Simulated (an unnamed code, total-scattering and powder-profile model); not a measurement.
**Cell from a noisy scan: CsK3H4**

Simulated profile: kinematic lines, pseudo-Voigt shape with a Gaussian part from the instrument and a Lorentzian part 0.9λ/(D cos θ) + 4ε tan θ from the sample; no absorption or asymmetry.

Set-up: X-rays of λ = 0.6887 Å; 2° to 30° in steps of 0.003°; instrument width H² = U tan²θ + V tan θ + W with U = 0.001, V = -0.000145, W = 5.11e-05 deg²; strongest peak 30000 counts, Poisson noise, background 2 % of it at low angle. The phase is pure CsK3H4. A made-up structure: cell and coordinates come from a PBEsol relaxation of a made-up starting structure. Peaks picked from the smoothed scan:

| 2θ (°) | height | FWHM (°) |
| --- | --- | --- |
| 6.759 | 33.5 | 0.090 |
| 9.563 | 30.9 | 0.089 |
| 11.720 | 100.0 | 0.090 |
| 13.540 | 56.8 | 0.090 |
| 15.147 | 19.6 | 0.089 |
| 16.604 | 15.3 | 0.089 |
| 19.195 | 39.5 | 0.091 |
| 20.371 | 10.7 | 0.092 |
| 21.487 | 7.5 | 0.089 |
| 22.547 | 43.9 | 0.092 |
| 23.564 | 13.5 | 0.090 |
| 24.542 | 5.0 | 0.091 |
| 25.482 | 8.8 | 0.092 |
| 27.274 | 6.0 | 0.093 |
| 28.131 | 6.5 | 0.092 |
| 28.962 | 4.4 | 0.092 |
| 29.776 | 16.7 | 0.089 |

Picked widths are read at half the prominence, so those of peaks with close neighbours or at the end of the range are artefacts.

Q: What cell do the peaks give, and how far can it be trusted?

On cubic axes (1/d² = (h² + k² + l²)/a²) the peaks free of neighbours at other d are 6.759° = 100, 9.563° = 110, 11.720° = 111, 13.540° = 200, 15.147° = 210, 16.604° = 211, 19.195° = 220, 20.371° = 221+300, 21.487° = 310, 22.547° = 311, 23.564° = 222, 24.542° = 320, 25.482° = 321, 27.274° = 400, 28.131° = 410+322, 28.962° = 411+330, 29.776° = 331. Least squares on the picked positions gives a = 5.8420 Å, r.m.s. 0.0009° in 2θ.

The simulation used a = 5.8420 Å in Pm-3m, with crystallites of 40 nm; 17 lines above 0.2 % of the strongest lie in the range and 17 maxima were picked. The fitted edges miss the true ones by up to 0.0000 Å.

In the true structure no condition holds for general hkl: the lattice is primitive. The space group sets no further condition on zones or rows. Absences alone leave P23, Pm-3, P432, P-43m and Pm-3m; intensities must choose among them.

Run time: 2.6 s on 4 threads of Arm Neoverse V1, shared host (unnamed code, cell relaxation, PBEsol, CsK3H4, 8 atoms, k-mesh 5×5×5, cutoff 420 eV).

[A formula made up here can match a known compound.]
